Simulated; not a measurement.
# (CaSe)3(AgBr)1 [001] superlattice, started as rocksalt type: phonon inputs changed

Wanted: the effect of changed and faulty phonon settings on (CaSe)3(AgBr)1 [001] superlattice, started as rocksalt type.

Main program and level: unnamed code; DFT PBEsol, scalar-relativistic, plane waves, PAW.

The structure was built from a prototype and need not be the compound's stable phase.

### 1. Set-up

The structure is tetragonal, space group P4/mmm (No. 123). The conventional cell has a = 4.152 Å, b = 4.152 Å, c = 11.477 Å, α = 90.00°, β = 90.00°, γ = 90.00°. Nearest to Ag lie 2 Se at 2.77 Å and 4 Br at 2.94 Å. Nearest to Br lie 2 Ca at 2.84 Å and 4 Ag at 2.94 Å. Nearest to Ca lie 1 Br at 2.84 Å and 5 Se at 2.90 to 2.94 Å. Nearest to Ca lie 6 Se at 2.94 to 2.97 Å. Nearest to Se lie 1 Ag at 2.77 Å and 5 Ca at 2.94 to 2.97 Å. Se has 6 Ca at 2.90 to 2.94 Å nearest. Farther neighbours and most contacts between anions are not listed.

### 2. Linear response at the zone centre

The cell comes from relaxations at this level that are not shown. The zone centre is the only wavevector solved here; it holds the modes that light can see, as far as symmetry allows. The response to a homogeneous field gives the Born charges and the dielectric tensor, and its change with displacement the Raman tensors.

input.yaml reads:

```yaml
crystal:
  lattice:
    - [2.9361935057, 2.9361935057, 0.0]
    - [-2.9361935057, 2.9361935057, 0.0]
    - [0.0, 0.0, 11.4768043361]
  atoms:
    - { symbol: Ag, position: [0.5, 0.5, 0.75] }
    - { symbol: Br, position: [1.0, 0.0, 0.75] }
    - { symbol: Ca, position: [0.0, 0.0, -0.0026212018] }
    - { symbol: Ca, position: [0.5, 0.5, 0.25] }
    - { symbol: Ca, position: [0.0, 0.0, 0.5026212018] }
    - { symbol: Se, position: [0.5, 0.5, -0.0089621439] }
    - { symbol: Se, position: [1.0, 0.0, 0.25] }
    - { symbol: Se, position: [0.5, 0.5, 0.5089621439] }
kpoints:
  mp_grid: { grid: [8, 8, 2] }
hamiltonian:
  xc: pbesol
scf:
  occupations: { method: fixed }
output:
  eigenvalues: true
phonons:
  method: dfpt
  dielectric: true
  rigid_motions: translations
  raman: true
```

Launch:

```bash
$ dft run input.yaml --threads 8 --pin off --max-ram 14336MiB --backend cpu --events-out ev --progress --plain --runs-dir out
```

Numbers of over 12 decimals in the logs are rounded to 6 here.

Output:

```text
Engine: dft, aarch64-unknown-linux-gnu
Pseudopotentials: kind: paw
Pseudopotential: Ag, paw, valence charge 19, recommended cutoff 420 eV (normal), Ag.paw
Pseudopotential: Br, paw, valence charge 7, recommended cutoff 420 eV (normal), Br.paw
Pseudopotential: Ca, paw, valence charge 10, recommended cutoff 420 eV (normal), Ca.paw
Pseudopotential: Se, paw, valence charge 16, recommended cutoff 420 eV (normal), Se.paw
Functional definition: PBEsol
  exchange = pbesol_x
  correlation = pbesol_c
Crystal: 8 atoms, lattice volume = 197.888 Å³
Basis set: ecut = 420 eV, 3871 PW (Γ), exchange–correlation on 60×60×160 points (8 copies of the dense FFT grid, shifted against one another)
Bands: 63, of which v1, the nominal top of the filled ones, is band 52 counted from 1 (51 counted from 0)
Symmetry: 16 space group operations
k-points: 42 of 128 (irreducible under 2 space group operations, time reversal used)
Non-local potential: Ag, projectors of the file, l = 0: 3, l = 1: 2, l = 2: 2, l = 3: 1
Non-local potential: Br, projectors of the file, l = 0: 2, l = 1: 2, l = 2: 2
Non-local potential: Ca, projectors of the file, l = 0: 3, l = 1: 2, l = 2: 2
Non-local potential: Se, projectors of the file, l = 0: 2, l = 1: 2, l = 2: 3, l = 3: 1
PAW form: soft (Blöchl's): semilocal exchange-correlation on the pseudo side does not see the compensation charge
PAW frozen core: Ag, regenerated for the run's functional, and the local potential with it (the file was generated under x = pbe(κ = 0.804, μ = 0.219515), c = pbe(β = 0.066725))
PAW frozen core: Br, regenerated for the run's functional, and the local potential with it (the file was generated under x = pbe(κ = 0.804, μ = 0.219515), c = pbe(β = 0.066725))
PAW frozen core: Ca, regenerated for the run's functional, and the local potential with it (the file was generated under x = pbe(κ = 0.804, μ = 0.219515), c = pbe(β = 0.066725))
PAW frozen core: Se, regenerated for the run's functional, and the local potential with it (the file was generated under x = pbe(κ = 0.804, μ = 0.219515), c = pbe(β = 0.066725))
PAW one-centre angular grid: Ag, 590 points (default); XC on 64 Gauss nodes
PAW one-centre angular grid: Br, 110 points (default); XC on 64 Gauss nodes
PAW one-centre angular grid: Ca, 110 points (default); XC on 64 Gauss nodes
PAW one-centre angular grid: Se, 590 points (default); XC on 64 Gauss nodes
Initial density: superposition of atomic densities (neutral atoms: chi_scale 0, normalization atom), corrected by the library's trained network
Initial wavefunctions: pseudopotential atomic-orbital guess
Functional: x = pbesol(κ = 0.804, μ = 0.123457), c = pbesol(β = 0.046)
SCF iter   1: F=—  HF=-31925.428797 eV  |F-HF|=—  |Δ(HF+E_count)|=         —  Δρ=3.73e-3  dr2=3.12e-2  ethr=1.77e-3  ⟨swp⟩=5.3  Hψ=8567  notcnv=0  defer=360
preconditioner: auto → Resta (q_TF=auto, 2.451 Å⁻¹)  ε∞=4.9  [insulator: Δε(μ)=1.772 eV  Ē_g=8.703 eV  n_scr=56 (ndim 8)  ℏωp=17.1 eV  f_vac=0.004  ε∞_Penn≈4.9]
SCF iter   2: F=—  HF=-31925.420437 eV  |F-HF|=—  |Δ(HF+E_count)|=   8.36e-3  Δρ=1.60e-3  dr2=6.34e-3  ethr=3.00e-5  ⟨swp⟩=2.5  Hψ=5317  notcnv=0  defer=376
SCF iter   3: F=—  HF=-31925.419298 eV  |F-HF|=—  |Δ(HF+E_count)|=   1.14e-3  Δρ=6.72e-4  dr2=1.07e-3  ethr=6.09e-6  ⟨swp⟩=2.7  Hψ=3319  notcnv=0  defer=378
SCF iter   4: F=—  HF=-31925.419281 eV  |F-HF|=—  |Δ(HF+E_count)|=   1.67e-5  Δρ=1.79e-4  dr2=5.19e-5  ethr=1.03e-6  ⟨swp⟩=2.0  Hψ=3331  notcnv=0  defer=378
SCF iter   5: F=—  HF=-31925.419307 eV  |F-HF|=—  |Δ(HF+E_count)|=   2.63e-5  Δρ=5.58e-5  dr2=6.61e-6  ethr=4.99e-8  ⟨swp⟩=2.0  Hψ=4418  notcnv=0  defer=352
SCF iter   6: F=—  HF=-31925.419307 eV  |F-HF|=—  |Δ(HF+E_count)|=   2.73e-7  Δρ=1.92e-5  dr2=6.87e-7  ethr=6.35e-9  ⟨swp⟩=2.0  Hψ=4658  notcnv=0  defer=327
SCF iter   7: F=—  HF=-31925.419307 eV  |F-HF|=—  |Δ(HF+E_count)|=   5.50e-7  Δρ=5.45e-6  dr2=7.41e-8  ethr=6.61e-10  ⟨swp⟩=2.0  Hψ=4415  notcnv=0  defer=327
SCF iter   8: F=—  HF=-31925.419307 eV  |F-HF|=—  |Δ(HF+E_count)|=   2.17e-8  Δρ=1.24e-6  dr2=2.85e-9  ethr=7.13e-11  ⟨swp⟩=2.0  Hψ=4205  notcnv=0  defer=327
SCF iter   9: F=—  HF=-31925.419307 eV  |F-HF|=—  |Δ(HF+E_count)|=   1.71e-9  Δρ=3.33e-7  dr2=2.89e-10  ethr=2.74e-12  ⟨swp⟩=2.0  Hψ=4223  notcnv=0  defer=327
SCF iter  10: F=-31925.419307 eV  HF=-31925.419307 eV  |F-HF|=8.00e-11  |Δ(HF+E_count)|=  7.64e-11  Δρ=9.93e-8  dr2=2.68e-11  ethr=1.00e-12  ⟨swp⟩=18.5  Hψ=19527  notcnv=0
SCF 1 converged in 10 iterations: F = -31925.419307 eV  dr2 = 2.68e-11
  greatest PAW one-centre occupation: 1.001 electrons in one spin orbital (limit 2), on the Ag atom at site 0 (counted from 0), in its partial waves of l = 0
DFPT response loops at Γ: preconditioner auto → Resta (q_TF=auto, 2.451 Å⁻¹)  ε∞=5.7 (no band partly filled); β = 1.00, the filter's whole step (`scf.mixing.beta` (0.50) is not read by the response loops at its default; to damp them type it under 1.00, their step now; it binds the ground state too); Broyden in place of MSR1
── the response to a field inside a basis, on 10×10×4 k-points: an SCF that follows is theirs, and a resumed run solves both again ──
Bands: 53, of which v1, the nominal top of the filled ones, is band 52 counted from 1 (51 counted from 0)
k-points: 30
Initial density: handed on by an earlier stage of this run
Initial wavefunctions: pseudopotential atomic-orbital guess (no wavefunctions were taken with the density)
Eigensolver: Dense (30 Hₖ)
SCF iter   1: F=—  HF=-31925.132120 eV  |F-HF|=—  |Δ(HF+E_count)|=         —  Δρ=4.58e-4  dr2=1.78e-4  ethr=1.00e-1
preconditioner: auto → Resta (q_TF=auto, 2.451 Å⁻¹)  ε∞=6.8  [insulator: Δε(μ)=1.918 eV  Ē_g=7.118 eV  n_scr=56 (ndim 8)  ℏωp=17.1 eV  f_vac=0.002  ε∞_Penn≈6.8]
SCF iter   2: F=—  HF=-31925.132117 eV  |F-HF|=—  |Δ(HF+E_count)|=   2.33e-6  Δρ=2.02e-4  dr2=4.19e-5  ethr=1.72e-7
SCF iter   3: F=—  HF=-31925.132136 eV  |F-HF|=—  |Δ(HF+E_count)|=   1.91e-5  Δρ=8.89e-5  dr2=9.87e-6  ethr=4.03e-8
SCF iter   4: F=—  HF=-31925.132141 eV  |F-HF|=—  |Δ(HF+E_count)|=   4.49e-6  Δρ=1.33e-5  dr2=4.36e-7  ethr=9.49e-9
SCF iter   5: F=—  HF=-31925.132141 eV  |F-HF|=—  |Δ(HF+E_count)|=   1.96e-7  Δρ=5.08e-6  dr2=6.99e-8  ethr=4.19e-10
SCF iter   6: F=—  HF=-31925.132141 eV  |F-HF|=—  |Δ(HF+E_count)|=   5.44e-9  Δρ=1.59e-6  dr2=5.40e-9  ethr=6.72e-11
SCF iter   7: F=—  HF=-31925.132141 eV  |F-HF|=—  |Δ(HF+E_count)|=   2.42e-9  Δρ=4.87e-7  dr2=4.64e-10  ethr=5.19e-12
SCF iter   8: F=-31925.132141 eV  HF=-31925.132141 eV  |F-HF|=3.64e-12  |Δ(HF+E_count)|=  3.09e-10  Δρ=7.01e-8  dr2=1.24e-11  ethr=1.00e-12
SCF 1 converged in 8 iterations: F = -31925.132141 eV  dr2 = 1.24e-11
DFPT response loops at Γ: preconditioner auto → Resta (q_TF=auto, 2.451 Å⁻¹)  ε∞=5.6 (no band partly filled); β = 1.00, the filter's whole step (`scf.mixing.beta` (0.50) is not read by the response loops at its default; to damp them type it under 1.00, their step now; it binds the ground state too); Broyden in place of MSR1
DFPT response loops at Γ: mixed as the last ones told, above
WARN: field response: ε∞ stands inside a basis, on 10×10×4 points; the force constants stand on the 8×8×2 k-mesh, whose period is 9.80 times the interband length at k = (0.0000, 0.0000, 0.0000), direct gap 2.173 eV, under 14: take them and everything formed from them as unconverged, and compare with a denser kpoints.mp_grid
SCF converged after 10 iterations
Free energy (F): -31925.419307 eV
Harris-Foulkes:  -31925.419307 eV  (|F-HF|=8.00e-11)
Internal energy: -31925.419307 eV  (E = F + TS)
E sigma→0 (E₀):  -31925.419307 eV
Fermi energy:    7.693676 eV
--- Per-component energies (eV) ---
  E_band       = -1880.178929
  E_kinetic    = 1857.237603
  E_local      = -13012.021516  (includes V_loc(G=0)·N_el)
  E_nonlocal   = -1430.482966
  E_hartree    = 5909.020072
  E_xc         = -1165.778986
  E_vxc        = -1147.592473  (∫ρ·V_xc dr)
  E_paw        = -14152.707945  (= ΣΔE_a)
  E_vpaw       = 34.641654  (= ΣTr[D̂ρ^β])
  E_aug_tail   = -0.001550  (compensation charges beyond the density's cutoff)
  E_ewald      = -9934.480762
  E_core_change = 3.796744  (= ΣΔE_core)
  E_smearing   = -0.000000  (= −TS)
  E_closure    = 0.000000  (closes the sum)
  Σ components = -31925.419307   (vs F -31925.419307, Δ=0.00e0)
--- Band table (eV; the first three rows and the last of 42) ---
  k-point 0: bands = [... 48 lower, 7.1702, 7.1702, 7.3549, 7.3549, 9.5284, 9.5848, 10.1527, 10.7755, ... 7 higher]
  k-point 1: bands = [... 48 lower, 7.0753, 7.0753, 7.4204, 7.4204, 9.5280, 10.1451, 10.4197, 10.7896, ... 7 higher]
  k-point 2: bands = [... 48 lower, 6.8140, 7.0008, 7.0620, 7.1974, 9.9012, 9.9451, 10.4993, 11.0409, ... 7 higher]
  k-point 41: bands = [... 48 lower, 5.9925, 6.4072, 6.4072, 6.5321, 10.0981, 10.0981, 10.8899, 11.3476, ... 7 higher]
--- Phonons (Γ-DFPT): 12 representative perturbations + reference, on 42 of 128 k-points (Σ response iterations 42) ---
  k mesh reduced under 2 symmetry operations, with k and −k counted as one. Each operation leaves every solved perturbation unchanged. A smaller set is not considered because the run solves the response to a homogeneous field
  ASR residual: 6.905e-5 → 0.000e0 eV/Å²; symmetrization residual: 1.270e-5 eV/Å²
  ASR residual per site (eV/Å²): 2.49e-5 6.36e-5 3.92e-5 5.38e-5 3.92e-5 6.15e-5 6.90e-5 6.15e-5
  Γ frequencies (cm⁻¹): 0.00 0.00 0.00 23.73 23.73 49.15 49.15 61.87 70.50 70.50 82.15 82.15 124.89 126.63 144.35 179.69 179.69 180.53 180.53 185.32 186.18 186.18 213.62 213.94
  ε∞ (high-frequency dielectric tensor):
        6.002814    -0.000000    -0.000000
       -0.000000     6.002814     0.000000
       -0.000000     0.000000     6.155389
  ε⁰ (static dielectric tensor: ions relaxed, cell fixed):
       13.315801     0.000000     0.000000
        0.000000    13.315801    -0.000000
        0.000000    -0.000000    11.946608
  ε⁰ − ε∞ (ionic part):
        7.312987     0.000000     0.000000
        0.000000     7.312987    -0.000000
        0.000000    -0.000000     5.791219
  softest optical mode at Γ: 23.73 cm⁻¹; the repairs (sum rule, projections) moved no ω² at Γ by more than (1.56 cm⁻¹)²
  Born effective charges Z* (e; rows j = field, columns β = displacement):
    site 0:
         1.33803   -0.00000    0.00000
         0.00000    1.33803    0.00000
        -0.00000    0.00000    1.55798
    site 1:
        -1.48338    0.00000    0.00000
        -0.00000   -1.48338   -0.00000
         0.00000   -0.00000   -1.97313
    site 2:
         2.43120   -0.00000   -0.00000
         0.00000    2.43120    0.00000
        -0.00000    0.00000    2.34325
    site 3:
         2.32870   -0.00000   -0.00000
         0.00000    2.32870    0.00000
        -0.00000    0.00000    2.42179
    site 4:
         2.43120   -0.00000   -0.00000
         0.00000    2.43120    0.00000
        -0.00000    0.00000    2.34325
    site 5:
        -2.35400   -0.00000   -0.00000
        -0.00000   -2.35400    0.00000
        -0.00000    0.00000   -2.16282
    site 6:
        -2.33775   -0.00000   -0.00000
         0.00000   -2.33775    0.00000
        -0.00000    0.00000   -2.36751
    site 7:
        -2.35400   -0.00000   -0.00000
        -0.00000   -2.35400    0.00000
        -0.00000    0.00000   -2.16282
  Z* charge neutrality: 2.571e-2 e pre-enforcement
  solved inside a basis spanned on kpoints, on 10×10×4 k-points transformed towards the longest dipole: ε∞ is read to err by 3.0e-2, Z* by 2.6e-2 e (field_mesh: kpoints solves on kpoints); Z* is corrected for what the basis lacks
  Raman tensors (in the event stream and the table raman_tensors.tsv): an entry may err by 1.7e0 Å², one of the second-order susceptibility by 1.2e-17 pm/V (basis, points and sum rule); their sum over the sites missed zero by 8.882e-16 Å² ahead of its enforcement
  optical modes at Γ without the LO–TO term, one row a degenerate level:
      ω (cm⁻¹)  modes    IR ((D/Å)²/amu)  static Raman (Å⁴/amu)  depolarisation
         23.73      2             0.0061                 0.0000               —
         49.15      2             0.0000                 4.1802           0.750
         61.87      1             0.1598                 0.0000               —
         70.50      2             0.0931                 0.0000               —
         82.15      2             3.0413                 0.0000               —
        124.89      1             0.0000                 0.9095           0.002
        126.63      1             1.3225                 0.0000               —
        144.35      1             1.7179                 0.0000               —
        179.69      2            26.8627                 0.0000               —
        180.53      2             0.0000                 7.0414           0.750
        185.32      1             7.8825                 0.0000               —
        186.18      2             1.5551                 0.0000               —
        213.62      1             0.0000                 1.1591           0.724
        213.94      1             4.6290                 0.0000               —
  optical modes at Γ + LO–TO along q̂ = [1.0000, 0.0000, 0.0000]:
      ω (cm⁻¹)  modes    IR ((D/Å)²/amu)  static Raman (Å⁴/amu)  depolarisation
         23.73      1             0.0031                 0.0000               —
         23.79      1             0.0006                 0.0000               —
         49.15      2             0.0000                 4.1802           0.750
         61.87      1             0.1598                 0.0000               —
         70.50      1             0.0466                 0.0000               —
         70.67      1             0.0038                 0.0000               —
         82.15      1             1.5206                 0.0000               —
         90.00      1             0.3595                 0.0000               —
        124.89      1             0.0000                 0.9095           0.002
        126.63      1             1.3225                 0.0000               —
        144.35      1             1.7179                 0.0000               —
        179.69      1            13.4313                 0.0000               —
        180.53      2             0.0000                 7.0414           0.750
        185.32      1             7.8825                 0.0000               —
        185.80      1             0.0074                 0.0000               —
        186.18      1             0.7776                 0.0000               —
        213.62      1             0.0000                 1.1591           0.724
        213.94      1             4.6290                 0.0000               —
        243.69      1            15.4079                 0.0000               —
  optical modes at Γ + LO–TO along q̂ = [0.0000, 1.0000, 0.0000]:
      ω (cm⁻¹)  modes    IR ((D/Å)²/amu)  static Raman (Å⁴/amu)  depolarisation
         23.73      1             0.0031                 0.0000               —
         23.79      1             0.0006                 0.0000               —
         49.15      2             0.0000                 4.1802           0.750
         61.87      1             0.1598                 0.0000               —
         70.50      1             0.0466                 0.0000               —
         70.67      1             0.0038                 0.0000               —
         82.15      1             1.5206                 0.0000               —
         90.00      1             0.3595                 0.0000               —
        124.89      1             0.0000                 0.9095           0.002
        126.63      1             1.3225                 0.0000               —
        144.35      1             1.7179                 0.0000               —
        179.69      1            13.4313                 0.0000               —
        180.53      2             0.0000                 7.0414           0.750
        185.32      1             7.8825                 0.0000               —
        185.80      1             0.0074                 0.0000               —
        186.18      1             0.7776                 0.0000               —
        213.62      1             0.0000                 1.1591           0.724
        213.94      1             4.6290                 0.0000               —
        243.69      1            15.4079                 0.0000               —
  optical modes at Γ + LO–TO along q̂ = [0.0000, 0.0000, 1.0000]:
      ω (cm⁻¹)  modes    IR ((D/Å)²/amu)  static Raman (Å⁴/amu)  depolarisation
         23.73      2             0.0061                 0.0000               —
         49.15      2             0.0000                 4.1802           0.750
         62.98      1             0.0391                 0.0000               —
         70.50      2             0.0931                 0.0000               —
         82.15      2             3.0413                 0.0000               —
        124.89      1             0.0000                 0.9095           0.002
        129.85      1             0.1567                 0.0000               —
        149.23      1             0.3488                 0.0000               —
        179.69      2            26.8627                 0.0000               —
        180.53      2             0.0000                 7.0414           0.750
        186.18      2             1.5551                 0.0000               —
        201.10      1             0.8542                 0.0000               —
        213.62      1             0.0000                 1.1591           0.724
        254.54      1            14.3129                 0.0000               —
```

It took 8.8 min on 8 threads of Arm Neoverse V2, shared host; peak memory 3.2 GiB; 65 min of CPU time.

The column dr2 measures how far the density is from self-consistency, as an energy; F and HF (Harris–Foulkes) agree once it is small.

This step gave:

| Item | Value |
| --- | --- |
| gap on the k-mesh | 1.834 eV |
| volume per atom | 24.74 Å³ |
| sum-rule residual before enforcement | 6.90e-5 eV/Å² |
| miss of the charge sum rule | 0.02571 e |
| estimated error of the dielectric tensor | 0.03045 |
| estimated error of the Born charges | 0.02642 e |
| point group | 4/mmm |
| highest optical mode at the zone centre (no LO-TO term) | 213.9 cm⁻¹ |
| lowest optical zone-centre mode | 23.73 cm⁻¹ |
| mean high-frequency dielectric constant | 6.054 |
| largest Born charge (third of the trace) | 2.402 e |
| mean static dielectric constant | 12.86 |
| top of the zone-centre spectrum with the field | 254.5 cm⁻¹ |

(Continued in part 2 of 2.)

[Logs are printed without paths, hosts, clocks, repeated set-up lines and the standing remarks that a program may print on its own settings, such as how far it seeks lower states.]

[Hosts, paths, dates, database ids (printed as entryN), source tags and the programs' standing remarks are cut or masked in the printed files.]
